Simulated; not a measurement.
# One crystal, many levels of theory: Ge3H2 (hydrogen-terminated (110) film, 3 layers)

Wanted: a ladder of band gaps for Ge3H2 (hydrogen-terminated (110) film, 3 layers), from density functionals to G0W0.

Program: an electronic-structure code. Level of theory: density functionals, hybrids and G0W0, plane waves, PAW. Results are calculated unless marked as measured.

### Step 1. The structure

The cell holds 10 atoms: 6 Ge and 4 H. Its edges and angles: a = 4.001 Å, b = 5.658 Å, c = 36.100 Å, α = 90.0°, β = 90.0°, γ = 90.0°. It derives from Ge. Vacuum lies along c.

The structure was relaxed with PBEsol (ions only). The runs that relaxed it are not among those shown. The Coulomb interaction is cut off across the vacuum.

The logs state that the PAW files were generated under PBE.

### Step 2. PBEsol on the 6×4×1 mesh

Levels along a band path and on the mesh show where this functional puts the band edges.

This step: DFT, PBEsol, plane waves, PAW; PAW set soft_1.

File input.yaml:

```yaml
crystal:
  lattice:
    - [4.000810168, 0.0, 0.0]
    - [0.0, 5.658, 0.0]
    - [0.0, 0.0, 36.1]
  atoms:
    - { symbol: Ge, position: [0.0, 0.0028933732, 0.4454476019] }
    - { symbol: Ge, position: [0.0, 0.7498390327, 0.5] }
    - { symbol: Ge, position: [0.5, 0.5001609673, 0.5] }
    - { symbol: Ge, position: [0.5, 0.2471066268, 0.4454476019] }
    - { symbol: Ge, position: [0.0, 0.0028933732, 0.5545523981] }
    - { symbol: Ge, position: [0.5, 0.2471066268, 0.5545523981] }
    - { symbol: H, position: [0.0, 0.8434685722, 0.4104954559] }
    - { symbol: H, position: [0.5, 0.4065314278, 0.4104954559] }
    - { symbol: H, position: [0.0, 0.8434685722, 0.5895045441] }
    - { symbol: H, position: [0.5, 0.4065314278, 0.5895045441] }
  periodic: [true, true, false]
kpoints:
  mp_grid: { grid: [6, 4, 1] }
  band_path:
    path: [[0, 0, 0], [0.5, 0, 0], [0.5, 0.5, 0], [0, 0.5, 0], [0, 0, 0]]
    npoints: 10
hamiltonian:
  xc: pbesol
  pseudopotentials: { kind: paw, paw: { folder: soft_1 }, xc_functional: pbe }
scf:
  occupations: { method: fermi_dirac, width: 0.02 }
  n_extra_bands: 7
output:
  eigenvalues: true
  write_density: true
  write_potential: true
  elf: true
  volumetric_format: npy
```

The run is started by

```sh
$ dft run input.yaml --threads 3 --pin off --max-ram 92160MiB --backend cuda --events-out ev --progress --plain --runs-dir out --devices 1 --max-vram 13GiB
```

Numbers of over 12 decimals in the logs are rounded to 6 here.

What it wrote:

```text
scf.n_extra_bands = 7 over 44 filled bands (N_el = 88.0): the run solves 51 bands
GPUs: using 1 of 1 available (devices: 1).
Engine: dft, x86_64-unknown-linux-gnu
Pseudopotentials: kind: paw
Pseudopotential: Ge, paw, valence charge 14, recommended cutoff 420 eV (normal), soft_1/Ge.paw
Pseudopotential: H, paw, valence charge 1, recommended cutoff 420 eV (normal), soft_1/H.paw
Functional definition: PBEsol
  exchange = pbesol_x
  correlation = pbesol_c
device memory: the entry about to start is reckoned to put 6.6 GiB on a device that reports 55.1 GiB free (of which the cap on the GPU budget leaves the run 13.0 GiB)
GPU FFT provider: cuFFT
GPU libraries: cuBLAS 13.8.2, cuFFT 12.4.0, cuSOLVER 12.3.4
Crystal: 10 atoms, lattice volume = 817.181 Å³
Basis set: ecut = 420 eV, 16051 PW (Γ)
Bands: 51, of which v1, the nominal top of the filled ones, is band 44 counted from 1 (43 counted from 0)
Symmetry: 8 space group operations
Space group: Pmma (ITA 51), of the structure as read, at distance tolerance 9.3e-5 Å
k-points: 12 of 24
Non-local potential: Ge, projectors of the file, l = 0: 2, l = 1: 2, l = 2: 3, l = 3: 1
Non-local potential: H, projectors of the file, l = 0: 2, l = 1: 1
PAW form: soft (Blöchl's): semilocal exchange-correlation on the pseudo side does not see the compensation charge
PAW frozen core: Ge, regenerated for the run's functional, and the local potential with it (the file was generated under x = pbe(κ = 0.804, μ = 0.219515), c = pbe(β = 0.066725))
PAW one-centre angular grid: Ge, 590 points (default); XC on 64 Gauss nodes
PAW one-centre angular grid: H, 110 points (default); XC on 64 Gauss nodes
Initial density: superposition of atomic densities (neutral atoms: chi_scale 0, normalization atom)
Initial wavefunctions: pseudopotential atomic-orbital guess
GPU buffer pool allocated for 262440 grid points (all kernels)
GPU transforms: local potential and band sums: pruned to the plane-wave sphere, on 27×40×243
Functional: x = pbesol(κ = 0.804, μ = 0.123457), c = pbesol(β = 0.046)
SCF iter   1: F=—  HF=-25583.536147 eV  |F-HF|=—  |Δ(HF+E_count)|=         —  Δρ=2.33e-2  dr2=3.74e0  ethr=3.10e-3  ⟨swp⟩=11.1  Hψ=2787  notcnv=0
preconditioner: auto → Resta (q_TF=auto, 1.882 Å⁻¹)  ε∞=1.3  [insulator: Δε(μ)=1.253 eV  Ē_g=21.376 eV  σ=0.020 eV  W_gap=1.00  n_scr=76 (ndim 8)  ℏωp=12.2 eV  f_vac=0.748  D(μ)=0.00/eV (n_scr^D=0)  ε∞_Penn≈1.3  vacuum switching on, ρ_ref=3.3e-2 e/Å³]
SCF iter   2: F=—  HF=-25582.649265 eV  |F-HF|=—  |Δ(HF+E_count)|=   8.87e-1  Δρ=1.01e-2  dr2=7.01e-1  ethr=3.10e-3  ⟨swp⟩=3.0  Hψ=912  notcnv=0  defer=28
SCF iter   3: F=—  HF=-25582.510172 eV  |F-HF|=—  |Δ(HF+E_count)|=   1.39e-1  Δρ=1.75e-3  dr2=1.08e-1  ethr=7.97e-4  ⟨swp⟩=4.4  Hψ=895  notcnv=0  defer=28
SCF iter   4: F=—  HF=-25582.485547 eV  |F-HF|=—  |Δ(HF+E_count)|=   2.46e-2  Δρ=8.91e-4  dr2=5.07e-3  ethr=1.23e-4  ⟨swp⟩=4.2  Hψ=1009  notcnv=0  defer=28
SCF iter   5: F=—  HF=-25582.485608 eV  |F-HF|=—  |Δ(HF+E_count)|=   6.19e-5  Δρ=2.27e-4  dr2=4.30e-4  ethr=5.76e-6  ⟨swp⟩=3.2  Hψ=957  notcnv=0  defer=29
SCF iter   6: F=—  HF=-25582.485641 eV  |F-HF|=—  |Δ(HF+E_count)|=   3.23e-5  Δρ=4.17e-5  dr2=1.45e-5  ethr=4.88e-7  ⟨swp⟩=3.7  Hψ=1297  notcnv=0  defer=29
SCF iter   7: F=—  HF=-25582.485872 eV  |F-HF|=—  |Δ(HF+E_count)|=   2.31e-4  Δρ=1.42e-5  dr2=1.22e-6  ethr=1.65e-8  ⟨swp⟩=2.7  Hψ=1135  notcnv=0  defer=29
SCF iter   8: F=—  HF=-25582.485872 eV  |F-HF|=—  |Δ(HF+E_count)|=   2.38e-7  Δρ=5.39e-6  dr2=1.75e-7  ethr=1.39e-9  ⟨swp⟩=2.6  Hψ=1130  notcnv=0  defer=29
SCF iter   9: F=-25582.485873 eV  HF=-25582.485873 eV  |F-HF|=9.52e-9  |Δ(HF+E_count)|=   1.95e-7  Δρ=1.12e-6  dr2=9.06e-9  ethr=1.14e-10  ⟨swp⟩=15.9  Hψ=2620  notcnv=0
SCF 1 converged in 9 iterations: F = -25582.485873 eV  dr2 = 9.06e-9
[...]
device memory: the entry about to start is reckoned to put 4.9 GiB on a device that reports 54.9 GiB free (of which the cap on the GPU budget leaves the run 13.0 GiB)
NSCF: frozen V_eff on 41 k-points
WARN: The output density's exchange-correlation potential varies sharply where the density is thin. Do not read a vacuum level from v_tot or v_xc, or from such a field of the output density. On a cell that repeats whose density bears no net charge and no dipole along the vacuum's axis use v_es (v_loc + v_h of the components); under efield.dipole_correction with no amplitude use v_es + v_field, which holds any externa [...]
SCF converged after 9 iterations
Free energy (F): -25582.485873 eV
Harris-Foulkes:  -25582.485873 eV  (|F-HF|=9.52e-9)
Internal energy: -25582.485873 eV  (E = F + TS)
E sigma→0 (E₀):  -25582.485873 eV
Fermi energy:    -3.931707 eV
--- Per-component energies (eV) ---
  E_band       = -2000.163801
  E_kinetic    = 607.734019
  E_local      = -230896.778590  (includes V_loc(G=0)·N_el)
  E_nonlocal   = 1323.610738
  E_hartree    = 114580.471549
  E_xc         = -458.579784
  E_vxc        = -432.692889  (∫ρ·V_xc dr)
  E_paw        = -11842.195997  (= ΣΔE_a)
  E_vpaw       = -1762.967087  (= ΣTr[D̂ρ^β])
  E_aug_tail   = -0.003477  (compensation charges beyond the density's cutoff)
  E_ewald      = 101097.748044
  E_core_change = 5.507627  (= ΣΔE_core)
  E_smearing   = -0.000000  (= −TS)
  E_closure    = 0.000000  (closes the sum)
  Σ components = -25582.485873   (vs F -25582.485873, Δ=0.00e0)
--- Band table (eV; the first three rows and the last of 12) ---
  k-point 0: bands = [... 40 lower, -5.9050, -5.6437, -5.5891, -4.5024, -3.0426, -2.6541, -2.2181, -1.9479 (-1.9479°), ... 3 higher]
  k-point 1: bands = [... 40 lower, -6.0218, -5.7127, -5.6071, -5.0143, -3.0594, -2.8969, -2.6752, -1.5840 (-1.5840°), ... 3 higher]
  k-point 2: bands = [... 40 lower, -5.9429, -5.8463, -5.6789, -5.5690, -3.3610, -2.9132, -2.6054, -1.3785, ... 3 higher]
  k-point 11: bands = [... 40 lower, -6.8340, -6.8340, -6.3989, -6.3989, -2.3335, -2.3335, -0.6455, -0.6455, ... 3 higher]
  ° read free of the cell's end (the report's vacuum.weakly_bound_levels)
```

The job ended after 20 s (1 × NVIDIA H100 80GB HBM3 (shared by 6 runs) with 3 threads of AMD EPYC 7R13 (Zen 3), shared host; peak memory 1.2 GiB; 24 s of CPU time).

Numbers from this step:

| Property | Result |
| --- | --- |
| filled bands | 44 |
| gap | 1.141 eV |
| valence top at | Γ |
| conduction bottom at | Y |
| least direct gap | 1.460 eV |
| cell height | 36.1 Å |
| thickness between outer atoms | 6.462 Å |
| ionisation potential (top face) | 4.503 eV |
| electron affinity (top face) | 3.361 eV |

Over mesh and path the gap is 1.141 eV, from k = Γ to k = (0.000, 0.500, 0.000). The least direct gap found is 1.460 eV, at k = Γ. The program's warnings for this run: xc potential rough in thin density.

### Step 3. PBEsol+SOC on the 6×4×1 mesh

This run has two-component orbitals with spin-orbit coupling.

This step: DFT, PBEsol with spin-orbit coupling, plane waves, PAW; PAW set soft_1.

input.yaml, as its differences from that of step 2:

```diff
@@ -20,15 +20,14 @@
   band_path:
-    path: [[0, 0, 0], [0.5, 0, 0], [0.5, 0.5, 0], [0, 0.5, 0], [0, 0, 0]]
-    npoints: 10
+    path: [[0.0, 0.0, 0.0], [0.5, 0.0, 0.0], [0.5, 0.5, 0.0], [0.0, 0.5, 0.0]]
+    npoints: 1
 hamiltonian:
   xc: pbesol
-  pseudopotentials: { kind: paw, paw: { folder: soft_1 }, xc_functional: pbe }
+  pseudopotentials: { kind: paw_fr, paw: { folder: soft_1 }, xc_functional: pbe }
 scf:
   occupations: { method: fermi_dirac, width: 0.02 }
-  n_extra_bands: 7
+  n_extra_bands: 14
+magnetization:
+  noncollinear: true
+  spin_orbit: true
 output:
   eigenvalues: true
-  write_density: true
-  write_potential: true
-  elf: true
-  volumetric_format: npy
```

What it wrote:

```text
[...]
GPUs: using 1 of 1 available (devices: 1).
[...]
non-collinear run that drives no moment, with spin-orbit: no starting moment large enough to seed its density (crystal.atoms[].spin), no starting occupations that ask for one, no magnetisation constraint and no magnetic field, so the semilocal B_xc is pinned to zero
[...]
GPU FFT provider: cuFFT
GPU libraries: cuBLAS 13.8.2, cuFFT 12.4.0, cuSOLVER 12.3.4
Crystal: 10 atoms, lattice volume = 817.181 Å³
Basis set: ecut = 420 eV, 16051 PW (Γ)
Bands: 102, of which v1, the nominal top of the filled ones, is band 88 counted from 1 (87 counted from 0)
Symmetry: 8 space group operations + 8 with time reversal
[...]
k-points: 12 of 24
Projection manifold: j_resolved (fully-relativistic pseudo-atomic orbitals)
[...]
GPU buffer pool allocated for 262440 grid points (all kernels)
[...]
site 6: m = (+0.0000, +0.0000, +0.0000) μB, |m| = 0.0000 μB  (R = 0.64 Å)
  site 7: m = (+0.0000, +0.0000, +0.0000) μB, |m| = 0.0000 μB  (R = 0.64 Å)
  site 8: m = (+0.0000, +0.0000, +0.0000) μB, |m| = 0.0000 μB  (R = 0.64 Å)
  site 9: m = (+0.0000, +0.0000, +0.0000) μB, |m| = 0.0000 μB  (R = 0.64 Å)
Free energy (F): -25583.050575 eV
[...]
Internal energy: -25583.050575 eV  (E = F + TS)
E sigma→0 (E₀):  -25583.050575 eV
Fermi energy:    -3.927172 eV
[...]
--- Band table (eV; the first three rows and the last of 12) ---
  k-point 0: bands = [... 84 lower, -5.5835, -5.5835, -4.4949, -4.4949, -3.0410, -3.0410, -2.6536, -2.6536, ... 10 higher]
  k-point 1: bands = [... 84 lower, -5.5930, -5.5930, -5.0054, -5.0054, -3.0581, -3.0581, -2.8957, -2.8957, ... 10 higher]
  k-point 2: bands = [... 84 lower, -5.7024, -5.7024, -5.5341, -5.5341, -3.3595, -3.3595, -2.9120, -2.9120, ... 10 higher]
  k-point 11: bands = [... 84 lower, -6.3896, -6.3896, -6.3896, -6.3896, -2.3327, -2.3327, -2.3327, -2.3327, ... 10 higher]
  ° read free of the cell's end (the report's vacuum.weakly_bound_levels)
[key lines of the parts left out:]
SCF converged after 9 iterations
Magnetization: |M| = 0.0000 μB,  M = (+0.0000, +0.0000, +0.0000) μB
```

It took 14 s on 1 × NVIDIA H100 80GB HBM3 (shared by 6 runs) with 3 threads; peak memory 1.3 GiB.

This step gave:

```
gap                             : 1.135 eV
valence top at                  : Γ
conduction bottom at            : Y
least direct gap                : 1.454 eV
cell height                     : 36.1 Å
thickness between outer atoms   : 6.462 Å
ionisation potential (top face) : 4.495 eV
electron affinity (top face)    : 3.360 eV
```

Over mesh and listed points the gap is 1.135 eV, from k = Γ to k = (0.000, 0.500, 0.000). The least direct gap found is 1.454 eV, at k = Γ. PBEsol+SOC against PBEsol: 1.135 − 1.141 = −0.006 eV, with the same mesh, set of files (read in its fully relativistic form for the spin-orbit run) and cutoff, and both edges at the same k points. The spin-orbit run sees mesh and listed points alone, so its gap is an upper bound: the coupling can move an edge off these points, and the change over the zone, its sign included where it is small, is not known.

### Step 4. HSE06 on the 6×4×1 mesh

HSE06 mixes in a quarter of exact exchange at short range.

This step: DFT, HSE06, plane waves, PAW; PAW set soft_1.

input.yaml, as its differences from that of step 3:

```diff
@@ -23,10 +23,7 @@
 hamiltonian:
-  xc: pbesol
-  pseudopotentials: { kind: paw_fr, paw: { folder: soft_1 }, xc_functional: pbe }
+  xc: hse06
+  pseudopotentials: { kind: paw, paw: { folder: soft_1 } }
 scf:
-  occupations: { method: fermi_dirac, width: 0.02 }
-  n_extra_bands: 14
-magnetization:
-  noncollinear: true
-  spin_orbit: true
+  occupations: { method: fixed }
+  n_extra_bands: 7
 output:
```

What it wrote:

```text
[...]
GPUs: using 1 of 1 available (devices: 1).
[...]
davidson cushion auto → on  (no smearing: the cushion is to keep the highest requested band from converging to the state above it; pin scf.eigensolver.cushion to override)
[...]
GPU FFT provider: cuFFT
GPU libraries: cuBLAS 13.8.2, cuFFT 12.4.0, cuSOLVER 12.3.4
Crystal: 10 atoms, lattice volume = 817.181 Å³
Basis set: ecut = 420 eV, 16051 PW (Γ)
[...]
k-point 0: bands = [... 40 lower, -6.4922, -6.1043, -6.0396, -4.8679, -2.7440, -2.1483, -1.8153, -1.6377, ... 3 higher]
  k-point 1: bands = [... 40 lower, -6.5415, -6.2124, -6.0675, -5.4120, -2.6569, -2.5790, -2.2843, -1.2447, ... 3 higher]
  k-point 2: bands = [... 40 lower, -6.4264, -6.3184, -6.1523, -6.0296, -2.9632, -2.5913, -2.2761, -0.9776, ... 3 higher]
  k-point 11: bands = [... 40 lower, -7.4504, -7.4504, -6.9208, -6.9208, -1.9033, -1.9033, -0.2668, -0.2668, ... 3 higher]
  the weakly bound empty levels are not read free of the cell's end (exact_exchange)
[key lines of the parts left out:]
Free energy (F): -25837.944640 eV
Fermi energy:    -4.867850 eV
```

Wall time 61 s (1 × NVIDIA H100 80GB HBM3 (shared by 6 runs) with 3 threads); peak memory 2.1 GiB; 70 s of CPU time.

Numbers from this step:

```
gap                             : 1.905 eV
valence top at                  : Γ
conduction bottom at            : Y
least direct gap                : 2.124 eV
ionisation potential (top face) : 4.868 eV
electron affinity (top face)    : 2.964 eV
exact-exchange fraction         : 0.25
```

Over mesh and listed points the gap is 1.905 eV, from k = Γ to k = (0.000, 0.500, 0.000). The least direct gap found is 2.124 eV, at k = Γ. HSE06 against PBEsol: 1.905 − 1.141 = +0.764 eV, with the same mesh, files and cutoff, and both edges at the same k points.

(Continued in part 2 of 2.)

[Paths, hosts, dates, memory and timing lines, banners, echoed tables and standing remarks are left out of the program output.]

[Logs are printed without paths, hosts, clocks, repeated set-up lines and the standing remarks that a program may print on its own settings, such as how far it seeks lower states.]

[Runs of the session that timed out or met a known fault of the program may be left out.]

[Cells called generated may have been cut or substituted from an entry of the Crystallography Open Database or the Materials Project.]

[Hosts, paths, dates, database ids (printed as entryN), source tags and the programs' standing remarks are cut or masked in the printed files.]
